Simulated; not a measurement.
# 2H-TaSeTe monolayer in a perpendicular field, part 2 of 3

Wanted: the out-of-plane response of the 2H-TaSeTe monolayer. A positive field points along +c.

Plane-wave DFT, PBE-D3(BJ), built-in PAW.

So far. Step 2 (Relaxation): The lattice constant a goes from 3.722 to 3.547 Å.

## Step 3: Single point, field 0

A sawtooth potential applies the field, turning back in the middle of the vacuum. With the dipole correction the typed value is the field outside the slab. The induced dipole is small, so the SCF threshold is tight.

The cell differs from the one that the last finished run ended in (c 38.407 → 21.507 Å).

Input file input.yaml:

```yaml
crystal:
  lattice:
    - [3.5474742661, 0.0, 0.0]
    - [-1.7737371331, 3.0722028338, 0.0]
    - [0.0, 0.0, 21.5074802541]
  atoms:
    - { symbol: Te, position: [0.3333333333, 0.6666666667, 0.4184590614] }
    - { symbol: Ta, position: [0.0, 0.0, 0.5073724284] }
    - { symbol: Se, position: [0.3333333333, 0.6666666667, 0.5815409386] }
kpoints:
  mp_grid: { grid: [12, 12, 1] }
  band_path:
    path: [[0, 0, 0], [0.5, 0, 0], [0.33333333, 0.33333333, 0], [0, 0, 0]]
    npoints: 16
hamiltonian:
  xc: pbe
  dispersion: d3bj
scf:
  occupations: { method: fermi_dirac, width: 0.05 }
  convergence: { dr2_threshold: 1.0e-10 }
efield:
  axis: 3
  dipole_correction: true
  ramp_position: 0.97
  ramp_width: 0.06
  amplitude: 0
output:
  dos: { projected: true, e_range: [-6, 5] }
  bader: true
  write_potential: true
  write_density: true
  volumetric_format: npy
  elf: true
```

Launch:

```console
> dft run input.yaml --threads 4 --pin off --max-ram 6144MiB --backend cpu --events-out ev --progress --plain --runs-dir out
```

Numbers of over 12 decimals in the logs are rounded to 6 here.

What it wrote:

```text
[...]
Crystal: 3 atoms, lattice volume = 234.401 Å³
Basis set: ecut = 420 eV, 4529 PW (Γ)
Bands: 27, of which v1, the nominal top of the filled ones, is band 23 counted from 1 (22 counted from 0)
Symmetry: 6 space group operations
[...]
k-points: 19 of 144 (time reversal used)
[...]
SCF iter   1: F=—  HF=-22383.986236 eV  |F-HF|=—  |Δ(HF+E_count)|=         —  Δρ=2.97e-3  dr2=9.99e-2  ethr=1.77e-3  p=-0.021 e·Å  D=-1.63e-2 V/Å  ΔV_dip=0.35 eV  dr2_dipole=5.33e-3  V_vac-E_F(+/−)=4.68/4.33 eV  ⟨swp⟩=8.9  Hψ=2544  notcnv=0
efield: sawtooth ramp at fractional position 0.9700 (set: `efield.ramp_position`, or a place that a band, a saddle search or an elastic batch's reference lends), width 0.0600; the density the first Hamiltonian is built on has a dipole p = -0.021 e·Å; the dipole correction subtracts the counter field D = -1.63e-2 V/Å, which shifts the + side's vacuum level by +0.35 eV against the − side's; the planar-averaged density in the ramp window peaks in size at 1.9e-5 e/Å³
[...]
SCF iter   2: F=—  HF=-22383.985804 eV  |F-HF|=—  |Δ(HF+E_count)|=   4.32e-4  Δρ=1.76e-3  dr2=2.24e-2  ethr=2.22e-4  p=-0.000 e·Å  D=-3.43e-4 V/Å  ΔV_dip=0.01 eV  dr2_dipole=3.01e-3  V_vac-E_F(+/−)=5.08/5.08 eV  ⟨swp⟩=3.0  Hψ=925  notcnv=0
[...]
SCF iter  11: F=-22383.981692 eV  HF=-22383.981692 eV  |F-HF|=4.37e-11  |Δ(HF+E_count)|=  3.31e-10  Δρ=7.12e-8  dr2=8.66e-12  ethr=1.00e-12  p=-0.015 e·Å  D=-1.15e-2 V/Å  ΔV_dip=0.25 eV  dr2_dipole=2.73e-15  V_vac-E_F(+/−)=5.11/4.86 eV  ⟨swp⟩=3.9  Hψ=1605  notcnv=0
SCF 1 converged in 11 iterations: F = -22383.981692 eV  dr2 = 8.66e-12
[...]
NSCF: frozen V_eff on 49 k-points
efield: sawtooth ramp at fractional position 0.9700 (kept from the solve that this one continues, or follows in the run), width 0.0600; the density the first Hamiltonian is built on has a dipole p = -0.015 e·Å; the dipole correction subtracts the counter field D = -1.15e-2 V/Å, which shifts the + side's vacuum level by +0.25 eV against the − side's; the planar-averaged density in the ramp window peaks in size at 7.5e-6 e/Å³
[...]
SCF converged after 11 iterations
Free energy (F): -22383.981692 eV
[...]
Internal energy: -22383.956414 eV  (E = F + TS)
E sigma→0 (E₀):  -22383.969053 eV
Entropy (-TS):   -0.025279 eV (-8.426 meV/atom)
Fermi energy:    0.151589 eV
Dipole field:    D = -0.011532 V/Å  (p = -0.014938 e·Å, saw-weighted, corrected)
Work function:   Φ+ = 5.1062 eV   Φ− = 4.8582 eV
Levels:          The Fermi level and band energies are counted from a zero that moves with the ramp; work functions are not
[...]
--- Band table (eV; the first three rows and the last of 19) ---
  k-point 0: bands = [... 19 lower, -1.7334, -0.2591, -0.2591, 0.6983, 3.2132, 3.2132, 3.6418, 3.6418]
  k-point 1: bands = [... 19 lower, -1.6766, -0.4598, -0.3738, 0.6488, 3.0157, 3.2084, 3.2808, 3.6097]
  k-point 2: bands = [... 19 lower, -1.8516, -0.9027, -0.5762, 0.4125, 2.5668, 3.0247, 3.1001, 3.8826]
  k-point 18: bands = [... 19 lower, -3.0882, -2.7689, -1.5016, 0.6495, 2.0250, 3.2425, 3.8986, 5.1289]
--- Bader charges: 3 sites ---
  site symbol  charge [e]  shift [e]
     0     Te     -0.5590     0.0008
     1     Ta      1.3560     0.0034
     2     Se     -0.7970     0.0026
  estimated error of the sums over rays = 8.0e-4 e
```

Wall time 9.3 s (4 threads of Intel Xeon Platinum 8559C (Emerald Rapids), shared host); peak memory 0.65 GiB.

In the SCF lines HF is the Harris–Foulkes energy and dr2 the Hartree energy of the density residual, in eV; the loop may stop once dr2 is under the threshold and the program's other checks hold. Hψ counts applications of the Hamiltonian.

This step gave:

| Quantity | Value |
| --- | --- |
| energy at zero smearing | -22383.9691 eV |
| work function, upper face | 5.106 eV |
| work function, lower face | 4.858 eV |
| dipole along the normal | -0.01494 e·Å |
| step between the vacuum levels | 0.2480 eV |

Running mean over a fixed 2.5 Å (it still follows the layers) of the planar mean; the ramp of the sawtooth is left out. The electron's electrostatic potential energy less the Fermi level by z:

```csv
z (Å),electron's electrostatic potential energy less the Fermi level (eV)
2.99,4.86
3.44,4.86
3.88,4.86
4.18,4.86
4.63,4.86
5.08,4.85
5.53,4.84
5.97,4.79
6.27,4.71
6.72,4.32
7.17,3.17
7.62,2.04
8.07,1.16
8.51,-0.316
8.81,-1.29
9.26,-3.00
9.71,-4.99
10.16,-6.77
10.60,-7.93
10.90,-8.11
11.35,-8.05
11.80,-7.31
12.25,-4.94
12.70,-2.19
12.99,-0.790
13.44,1.03
13.89,2.61
14.34,4.00
14.79,4.82
15.23,5.03
15.53,5.08
15.98,5.10
16.43,5.10
16.88,5.11
17.33,5.11
17.62,5.11
18.07,5.11
18.52,5.11
```

The density of states has structure finer than the step of the table below, so its rows give means over 0.25 eV, whole bins alone (the curve runs from -6 to 1.99 eV). Peaks (eV: height): -4.370: 4.16, -3.960: 4.73, -3.520: 7.73, -2.860: 4.23, -2.060: 5.45, -1.560: 10.7, -0.020: 4.88.

Table of density of states by energy, zero at the Fermi level; means over each step:

```csv
energy (eV),density of states (states/eV a cell)
-5.75,0
-5.50,0.688
-5.25,1.46
-5.00,2.03
-4.75,2.13
-4.50,2.65
-4.25,1.94
-4.00,2.76
-3.75,1.60
-3.50,4.24
-3.25,1.20
-3.00,1.79
-2.75,3.16
-2.50,3.33
-2.25,2.34
-2.00,2.23
-1.75,1.37
-1.50,5.26
-1.25,2.67
-1.00,2.00
-0.75,2.25
-0.50,1.21
-0.25,1.65
0.00,3.40
0.25,1.71
0.50,0.650
0.75,0
```

Projected DOS per atom over height of the atomic layer and energy from the Fermi level. Layers: Te Ta Se from below.

Values in states/eV, 22 rows by 3 columns, each cell a mean:
```
0.00 0.05 0.00
0.00 0.00 0.00
0.00 0.00 0.00
0.00 0.02 0.01
0.10 0.93 0.20
0.37 2.15 0.45
0.18 0.89 0.22
0.92 0.84 0.18
1.08 0.59 0.37
2.14 0.76 1.37
0.65 0.38 0.49
0.62 0.94 1.02
0.72 1.08 1.37
0.71 0.56 1.09
0.45 0.38 0.56
0.99 0.95 1.52
0.76 0.60 0.92
0.87 0.71 0.95
0.59 0.70 0.85
0.55 0.55 0.66
0.30 0.25 0.29
0.00 0.00 0.00
```
Columns: height of the atomic layer (Å) from 9 to 12.5 (not evenly spaced); rows upwards: energy from the Fermi level (eV) from -5.96 to 1.96.

The electronic bands at the labelled points (eV, zero at the Fermi level):

```csv
point,band 19,band 20,band 21,band 22,band 23,band 24,band 25,band 26
Γ,-2.07,-1.89,-0.41,-0.41,0.55,3.06,3.06,3.49
halfway,-2.76,-2.09,-1.38,-0.79,-0.16,2.23,2.71,3.13
M,-3.53,-2.51,-1.57,-0.59,-0.46,2.78,2.90,3.43
halfway,-3.45,-2.84,-2.25,-1.57,0.15,2.45,3.17,3.59
K,-3.82,-3.24,-2.92,-1.65,0.50,1.87,3.09,3.75
halfway,-2.92,-2.59,-1.56,-1.05,-0.01,2.00,2.72,3.01
Γ,-2.07,-1.89,-0.41,-0.41,0.55,3.06,3.06,3.49
```

ELF in the ca plane at fractional y = 0.667, with atoms of Te and Se within 0.2 Å of it. It is the smooth field of the valence electrons, not physical close to the nuclei.

Ten even steps from '0' (0.00) to '9' (0.88), each cell a mean:
```
00000000000123444321212343210000000000000000
00000000000011233211211221100000000000000000
00000000002355566531113566542100000000000000
00000000146887555752237888887420000000000000
00000001468975213553257767999742000000000000
00000002579973001453257523899852100000000000
00000002479974001453257635899852000000000000
00000001358986434663247888998631000000000000
00000000024677666642125788775210000000000000
```
Columns run along c (16.0 Å, from fractional 0.17 to 0.92 of the cell), rows up along a (3.5 Å). Atoms in or near the plane, at fractional coordinates: Te at (0.42, 0.33), Se at (0.58, 0.33).

Valence density in the ca plane at fractional y = 0.667, with atoms of Te and Se within 0.2 Å of it. It is the smooth field of the valence electrons, not physical close to the nuclei.

Values in e/Å³, 5 rows by 16 columns, each cell a mean:
```
 0  0  0  0  0  0  0  0  0  0  0  0  0  0  0  0
 0  0  0  0  0  0  0  0  0  0  0  0  0  0  0  0
 0  0  0  0  0  0  2  5  0  0  6  1  0  0  0  0
 0  0  0  0  0  0  3  8  0  0 14  3  0  0  0  0
 0  0  0  0  0  0  0  1  0  0  1  0  0  0  0  0
```
Columns run along c (16.0 Å, from fractional 0.09 to 0.83 of the cell), rows up along a (3.5 Å). Atoms in or near the plane, at fractional coordinates: Te at (0.42, 0.33), Se at (0.58, 0.33).

Electrostatic potential energy in the ca plane at fractional y = 0.667, with atoms of Te and Se within 0.2 Å of it. With pseudopotentials it is smooth inside the atoms' cores, unlike the true potential.

Ten even steps from '0' (-18 eV) to '9' (5 eV), each cell a mean:
```
99999999999998888764246788999999999999999999
99999999999999888763236789999999999999999999
99999999999987667765456778899999999999999999
99999999999873001577666312589999999999999999
99999999999831794167873011058999999999999999
99999999999715999048871144128999999999999999
99999999999724998058871033038999999999999999
99999999999851240267775100179999999999999999
99999999999986334676566655789999999999999999
```
Columns run along c (16.0 Å, from fractional 0.17 to 0.92 of the cell; values clipped at the 3rd and 97th percentile), rows up along a (3.5 Å). Atoms in or near the plane, at fractional coordinates: Te at (0.42, 0.33), Se at (0.58, 0.33).

The work function of the upper face is 5.11 eV.

## Step 4: Single point, field 0.05 V/Å

input.yaml, as its differences from that of step 3:

```diff
@@ -25,6 +25,4 @@
   ramp_width: 0.06
-  amplitude: 0
+  amplitude: 0.05
 output:
-  dos: { projected: true, e_range: [-6, 5] }
-  bader: true
   write_potential: true
@@ -32,2 +30 @@
   volumetric_format: npy
-  elf: true
```

What it wrote:

```text
[...]
Crystal: 3 atoms, lattice volume = 234.401 Å³
Basis set: ecut = 420 eV, 4529 PW (Γ)
Bands: 27, of which v1, the nominal top of the filled ones, is band 23 counted from 1 (22 counted from 0)
Symmetry: 6 space group operations
[...]
k-points: 19 of 144 (time reversal used)
[...]
--- Band table (eV; the first three rows and the last of 19) ---
  k-point 0: bands = [... 19 lower, -1.7413, -0.2643, -0.2643, 0.6978, 3.2103, 3.2103, 3.6348, 3.6348]
  k-point 1: bands = [... 19 lower, -1.6837, -0.4658, -0.3792, 0.6478, 3.0144, 3.2002, 3.2779, 3.6028]
  k-point 2: bands = [... 19 lower, -1.8541, -0.9101, -0.5822, 0.4104, 2.5591, 3.0256, 3.0955, 3.8775]
  k-point 18: bands = [... 19 lower, -3.0913, -2.7735, -1.5076, 0.6443, 2.0207, 3.2367, 3.8934, 5.1235]
[key lines of the parts left out:]
SCF converged after 12 iterations
Free energy (F): -22383.981392 eV
Fermi energy:    0.147736 eV
Dipole field:    D = 0.002250 V/Å  (p = 0.002914 e·Å, saw-weighted, corrected)
```

Wall time 3.8 s (4 threads); peak memory 0.62 GiB.

The dipole is 0.00291 e·Å, 0.0179 e·Å from its value without field.

## Step 5: Single point, field -0.05 V/Å

input.yaml, as its differences from that of step 4:

```diff
@@ -25,3 +25,3 @@
   ramp_width: 0.06
-  amplitude: 0.05
+  amplitude: -0.05
 output:
```

What it wrote:

```text
[...]
Crystal: 3 atoms, lattice volume = 234.401 Å³
Basis set: ecut = 420 eV, 4529 PW (Γ)
Bands: 27, of which v1, the nominal top of the filled ones, is band 23 counted from 1 (22 counted from 0)
Symmetry: 6 space group operations
[...]
k-points: 19 of 144 (time reversal used)
[...]
--- Band table (eV; the first three rows and the last of 19) ---
  k-point 0: bands = [... 19 lower, -1.7258, -0.2541, -0.2541, 0.6985, 3.2158, 3.2158, 3.6485, 3.6485]
  k-point 1: bands = [... 19 lower, -1.6698, -0.4541, -0.3686, 0.6494, 3.0163, 3.2162, 3.2835, 3.6163]
  k-point 2: bands = [... 19 lower, -1.8494, -0.8955, -0.5705, 0.4145, 2.5740, 3.0234, 3.1043, 3.8875]
  k-point 18: bands = [... 19 lower, -3.0854, -2.7646, -1.4958, 0.6545, 2.0290, 3.2480, 3.9036, 5.1341]
[key lines of the parts left out:]
SCF converged after 12 iterations
Free energy (F): -22383.982885 eV
Fermi energy:    0.155201 eV
Dipole field:    D = -0.025308 V/Å  (p = -0.032784 e·Å, saw-weighted, corrected)
```

Elapsed: 3.9 s, on 4 threads; peak memory 0.59 GiB; 14 s of CPU time.

The dipole is -0.0328 e·Å, -0.0178 e·Å from its value without field.

## Step 6: Single point, field 0.1 V/Å

input.yaml, as its differences from that of step 5:

```diff
@@ -25,3 +25,3 @@
   ramp_width: 0.06
-  amplitude: -0.05
+  amplitude: 0.1
 output:
```

What it wrote:

```text
[...]
Crystal: 3 atoms, lattice volume = 234.401 Å³
Basis set: ecut = 420 eV, 4529 PW (Γ)
Bands: 27, of which v1, the nominal top of the filled ones, is band 23 counted from 1 (22 counted from 0)
Symmetry: 6 space group operations
[...]
k-points: 19 of 144 (time reversal used)
[...]
--- Band table (eV; the first three rows and the last of 19) ---
  k-point 0: bands = [... 19 lower, -1.7495, -0.2698, -0.2698, 0.6970, 3.2072, 3.2072, 3.6277, 3.6277]
  k-point 1: bands = [... 19 lower, -1.6911, -0.4721, -0.3849, 0.6467, 3.0126, 3.1914, 3.2748, 3.5957]
  k-point 2: bands = [... 19 lower, -1.8569, -0.9178, -0.5884, 0.4080, 2.5508, 3.0262, 3.0907, 3.8721]
  k-point 18: bands = [... 19 lower, -3.0946, -2.7783, -1.5138, 0.6388, 2.0161, 3.2306, 3.8878, 5.1178]
[key lines of the parts left out:]
SCF converged after 12 iterations
Free energy (F): -22383.981984 eV
Fermi energy:    0.143638 eV
Dipole field:    D = 0.016035 V/Å  (p = 0.020771 e·Å, saw-weighted, corrected)
```

Run time: 3.8 s. Hardware: 4 threads; peak memory 0.61 GiB.

The dipole is 0.0208 e·Å, 0.0357 e·Å from its value without field.

## Step 7: Single point, field 0.2 V/Å

input.yaml, as its differences from that of step 6:

```diff
@@ -25,3 +25,3 @@
   ramp_width: 0.06
-  amplitude: 0.1
+  amplitude: 0.2
 output:
```

What it wrote:

```text
[...]
Crystal: 3 atoms, lattice volume = 234.401 Å³
Basis set: ecut = 420 eV, 4529 PW (Γ)
Bands: 27, of which v1, the nominal top of the filled ones, is band 23 counted from 1 (22 counted from 0)
Symmetry: 6 space group operations
[...]
k-points: 19 of 144 (time reversal used)
[...]
--- Band table (eV; the first three rows and the last of 19) ---
  k-point 0: bands = [... 19 lower, -1.7667, -0.2815, -0.2815, 0.6946, 3.2002, 3.2002, 3.6126, 3.6126]
  k-point 1: bands = [... 19 lower, -1.7066, -0.4854, -0.3970, 0.6435, 3.0070, 3.1718, 3.2677, 3.5808]
  k-point 2: bands = [... 19 lower, -1.8631, -0.9340, -0.6016, 0.4025, 2.5324, 3.0263, 3.0804, 3.8607]
  k-point 18: bands = [... 19 lower, -3.1022, -2.7885, -1.5269, 0.6271, 2.0063, 3.2176, 3.8759, 5.1055]
[key lines of the parts left out:]
SCF converged after 12 iterations
Free energy (F): -22383.985847 eV
Fermi energy:    0.134705 eV
Dipole field:    D = 0.043622 V/Å  (p = 0.056506 e·Å, saw-weighted, corrected)
```

The job ended after 3.8 s (4 threads; peak memory 0.61 GiB; 14 s of CPU time).

The dipole is 0.0565 e·Å, 0.0714 e·Å from its value without field.

## Step 8: Single point, field 0.3 V/Å

input.yaml, as its differences from that of step 7:

```diff
@@ -25,4 +25,6 @@
   ramp_width: 0.06
-  amplitude: 0.2
+  amplitude: 0.3
 output:
+  dos: { projected: true, e_range: [-6, 5] }
+  bader: true
   write_potential: true
@@ -30 +32,2 @@
   volumetric_format: npy
+  elf: true
```

What it wrote:

```text
[...]
Crystal: 3 atoms, lattice volume = 234.401 Å³
Basis set: ecut = 420 eV, 4529 PW (Γ)
Bands: 27, of which v1, the nominal top of the filled ones, is band 23 counted from 1 (22 counted from 0)
Symmetry: 6 space group operations
[...]
k-points: 19 of 144 (time reversal used)
[...]
k-point 2: bands = [... 19 lower, -1.8703, -0.9512, -0.6158, 0.3959, 2.5114, 3.0250, 3.0690, 3.8483]
  k-point 18: bands = [... 19 lower, -3.1109, -2.7997, -1.5407, 0.6144, 1.9954, 3.2035, 3.8628, 5.0920]
--- Bader charges: 3 sites ---
  site symbol  charge [e]  shift [e]
     0     Te     -0.5758     0.0008
     1     Ta      1.3566     0.0034
     2     Se     -0.7808     0.0026
  estimated error of the sums over rays = 8.1e-4 e
[key lines of the parts left out:]
SCF converged after 12 iterations
Free energy (F): -22383.993286 eV
Fermi energy:    0.124774 eV
Dipole field:    D = 0.071239 V/Å  (p = 0.092282 e·Å, saw-weighted, corrected)
```

The job ended after 9.8 s (4 threads; peak memory 0.63 GiB).

The dipole is 0.0923 e·Å, 0.107 e·Å from its value without field.

## Step 9: Response, atoms held

This step: plane-wave DFT, PBE-D3(BJ), built-in PAW; response to a field along the normal, atoms held.

The dipoles give the slope, and the difference of two potentials shows where the field is screened.

Numbers from this step:

```
equivalent conductor thickness p/(ε₀AE) : 5.928 Å
distance between the outer atoms        : 3.507 Å
```

Table of dipole of the cell by applied field:

```csv
applied field (V/Å),dipole of the cell (e·Å)
-0.050,-0.0328
0.000,-0.0149
0.050,0.00291
0.100,0.0208
0.200,0.0565
0.300,0.0923
```

Local field over the applied field, running mean. From the potentials at -0.05 and 0.05 V/Å; running mean over 2.5 Å. Local field over applied field against z:

z (Å), local field over applied field and a bar:
```
      4.5      0.997 ##############################
      5.0      0.991 ##############################
      5.5      0.976 #############################
      6.0      0.938 ############################
      6.5      0.856 ##########################
      7.0      0.718 #####################
      7.5      0.549 ################
      8.0      0.374 ###########
      8.5      0.211 ######
      9.0      0.093 ##
      9.5      0.049 #
     10.0      0.039 
     10.5      0.029 
     11.0      0.032 
     11.5      0.049 #
     12.0      0.068 #
     12.5      0.140 ###
     13.0      0.283 ########
     13.5      0.459 #############
     14.0      0.636 ###################
     14.5      0.799 ########################
     15.0      0.911 ###########################
     15.5      0.966 #############################
     16.0      0.988 ##############################
     16.5      0.996 ##############################
     17.0      0.999 ##############################
```

Electrons, planar mean, per unit field. Induced electron density against z:

```csv
z (Å),induced electron density (e/Å³ per V/Å)
4.5,1.3e-5
5.0,3.9e-5
5.5,1.1e-4
6.0,3.0e-4
6.5,7.8e-4
7.0,0.00177
7.5,0.00317
8.0,0.00302
8.5,8.5e-4
9.0,7.1e-4
9.5,6.4e-4
10.0,-7.5e-4
10.5,-9.1e-4
11.0,8.6e-4
11.5,6.7e-4
12.0,-7.7e-4
12.5,-5.9e-4
13.0,-0.00179
13.5,-0.00370
14.0,-0.00259
14.5,-0.00116
15.0,-4.4e-4
15.5,-1.5e-4
16.0,-5.0e-5
16.5,-1.6e-5
17.0,-4.6e-6
```

By hand: between -0.05 and 0.05 V/Å the dipole changes by 0.03570 e·Å, a slope of 0.3570 e·Å²/V. A perfect conductor of thickness t has p = ε₀AEt, so t = 180.95 × 0.3570 / 10.899 = 5.93 Å (e/ε₀ = 180.95 V·Å, A in Å²).

The induced dipole is that of a conductor 5.93 Å thick.

[end of part 2 of 3]

[Logs are printed without paths, hosts, clocks, repeated set-up lines and the standing remarks that a program may print on its own settings, such as how far it seeks lower states.]

[Hosts, paths, dates, database ids (printed as entryN), source tags and the programs' standing remarks are cut or masked in the printed files.]

[Maps of the electrostatic potential energy from the program leave out the sawtooth potential of an applied field or a dipole correction, so their vacuum need not be flat; planar profiles and work functions include it.]

[The density of states shown here was stored with 400 of the rows of the run's finer table, so its peaks can read low, often by over a quarter, or be missed, and its means over a window can be off by a tenth or more.]
